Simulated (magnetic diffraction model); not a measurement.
# Rb3CoBr6 below its ordering temperature

Space group Fm-3m (no. 225), a = 10.7990 Å.

| site | atom | x | y | z |
| --- | --- | --- | --- | --- |
| 4b | Rb | 1/2 | 0 | 0 |
| 8c | Rb | 1/4 | 1/4 | 3/4 |
| 24e | Br | 0 | 0 | 0.7889 |
| 4a | Co | 0 | 0 | 0 |

This is a made-up structure (elements placed in a structure type, unrelaxed), so the numbers test the method and describe no known phase.

Only Co is taken to order (form factors of Co3+); orders and moment sizes are assumed, and not adapted to the symmetry. Radiation: neutrons of λ = 2.36 Å, 3° to 100°; isotropic B of 0.52 Å² (Rb), 0.46 Å² (Br) and 0.49 Å² (Co). Simulated constant-wavelength pattern: nuclear and magnetic terms add, the magnetic one as |2.695 fm × Σ f S⊥ exp(2πi Q·r) exp(−B s²)|², summed over all Q at one angle with the factor 1/(sin²θ cos θ). For a modulated order the moment at position r is S exp(−2πi k·r) + c.c., with S = m/2 for a sine wave of amplitude m and S = m(u + iv)/2 for moments turning in a plane, u and v being orthogonal unit vectors in it; the phase factor of the sum at Q = H + k is then exp(2πi H·r). Free-ion form factors, Sears's scattering lengths of 1992, no absorption; a label names one of the reflections at its angle. The strongest nuclear line in the range is 100, and lines under 0.2 are left out.

Above the ordering temperature:

```tsv
2θ (°)	index	I
21.82	(1 1 1)	5.4
25.25	(2 0 0)	12.4
36.01	(2 2 0)	20.0
42.50	(3 1 1)	8.4
44.48	(2 2 2)	83.8
51.84	(4 0 0)	100.0
56.89	(3 3 1)	38.0
58.51	(4 2 0)	2.0
64.73	(4 2 2)	4.3
69.19	(5 1 1)	41.2
76.36	(4 4 0)	89.2
80.55	(5 3 1)	0.7
81.93	(6 0 0)	6.8
87.43	(6 2 0)	31.5
91.54	(5 3 3)	5.3
92.91	(6 2 2)	47.2
98.41	(4 4 4)	36.2
```

Below it (cell unchanged):

```csv
2θ (°),I
4.17,25.5
19.67,2.6
20.99,0.9
21.82,5.4
24.52,2.0
25.25,12.4
25.60,1.3
29.54,0.5
33.05,1.0
36.01,20.0
36.26,0.6
38.52,0.9
39.24,0.7
41.36,0.8
42.04,0.5
42.50,8.4
44.05,0.8
44.48,83.8
46.61,0.6
47.24,0.6
51.84,100.0
52.03,0.2
53.74,0.6
54.31,0.4
56.52,0.3
56.89,38.0
58.51,2.0
58.68,0.3
60.27,0.5
60.80,0.4
62.87,0.6
64.39,0.2
64.73,4.3
66.90,0.3
68.38,0.2
69.19,41.2
```
(The table stops after 36 lines; 12 more lie at higher angle.)

**Question.** Check that the new lines index with k = (0 0 1/3), then choose among these models:
A. a sine wave with moments along [010] (amplitudes given), 3.29 μB on Co
B. moments turning in the plane of [100] and [010], 3.29 μB on Co
C. a sine wave with moments along [001] (amplitudes given), 3.29 μB on Co
D. a sine wave with moments along [100] (amplitudes given), 3.29 μB on Co

The new lines index as (0 0 1/3) at 4.17°, (1 1 2/3) at 19.67°, (0 0 5/3) at 20.99° and (1 1 4/3) at 24.52°, that is as H ± k with k = (0 0 1/3), one of 3 inequivalent arms of its star (k and −k counted as one), which a powder can't tell apart. Satellites come in pairs about each point of the reciprocal lattice.

Magnetic intensity, observed (below minus above) and for each model:

| 2θ (°) | index | observed | A | B | C | D |
| --- | --- | --- | --- | --- | --- | --- |
| 4.17 | (0 0 1/3) | 25.5 | 25.5 | 51.0 | <0.2 | 25.5 |
| 19.67 | (1 1 2/3) | 2.6 | 2.6 | 5.1 | 3.5 | 2.6 |
| 20.99 | (0 0 5/3) | 0.9 | 0.9 | 1.9 | <0.2 | 0.9 |
| 24.52 | (1 1 4/3) | 2.0 | 2.0 | 4.0 | 1.4 | 2.0 |
| 25.60 | (2 0 1/3) | 1.3 | 1.3 | 2.5 | 2.4 | 1.3 |
| 33.05 | (2 0 5/3) | 1.0 | 1.0 | 1.9 | 0.8 | 1.0 |
| 38.52 | (1 1 8/3) | 0.9 | 0.9 | 1.7 | 0.2 | 0.9 |
| 46.61 | (1 1 10/3) | 0.6 | 0.6 | 1.1 | <0.2 | 0.6 |

Models A and D match alike on every line, so these data can't choose among them (such ties are often domains of one structure).

The structure used: k = (0 0 1/3), a sine wave with moments along [100] (amplitudes given), 3.29 μB on Co.

[Logs are printed without paths, hosts, clocks, repeated set-up lines and the standing remarks that a program may print on its own settings, such as how far it seeks lower states.]
